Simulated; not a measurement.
```json
{"subject": "ReSnPb, from a guessed structure to a relaxed one", "lattice_ang": [[3.7184, -0.0, 0.0], [-0.0, 3.7184, 0.0], [-0.0, 0.0, 11.7193]], "atoms": [["Pb", 0.5, 1.0, 0.707], ["Pb", 1.0, 0.5, 0.293], ["Re", 0.5, 0.0, 0.4615], ["Re", 0.0, 0.5, 0.5385], ["Sn", 0.5, 0.5, 0.0], ["Sn", 1.0, 0.0, 0.0]], "method": "DFT, PBE, plane-wave PAW, files of the set soft_1, scalar-relativistic, no spin, cell and ions relaxed at zero pressure; PAW set soft_1", "program": "unnamed code", "settings": "cutoff 420 eV, 7×7×4 k-mesh, Fermi-Dirac occupations, smearing width 0.05 eV, PAW set soft 1", "cost": "1 run, 50 s in all on 4 threads of Arm Neoverse V2, shared host (the runs of this entry)", "notes": "Spin-orbit coupling is left out, which can matter for elements this heavy. The runs have no spin, and magnetism wasn’t tested.", "results": {"space_group_relaxed": "P4/nmm", "conventional_cell": "a = 3.718, b = 3.718, c = 11.719 Å; α = 90.0°, β = 90.0°, γ = 90.0°", "volume_per_atom": "27.01 Å³ (guess 20.48)"}}
```

[Logs are printed without paths, hosts, clocks, repeated set-up lines and the standing remarks that a program may print on its own settings, such as how far it seeks lower states.]

[Hosts, paths, dates, database ids (printed as entryN), source tags and the programs' standing remarks are cut or masked in the printed files.]
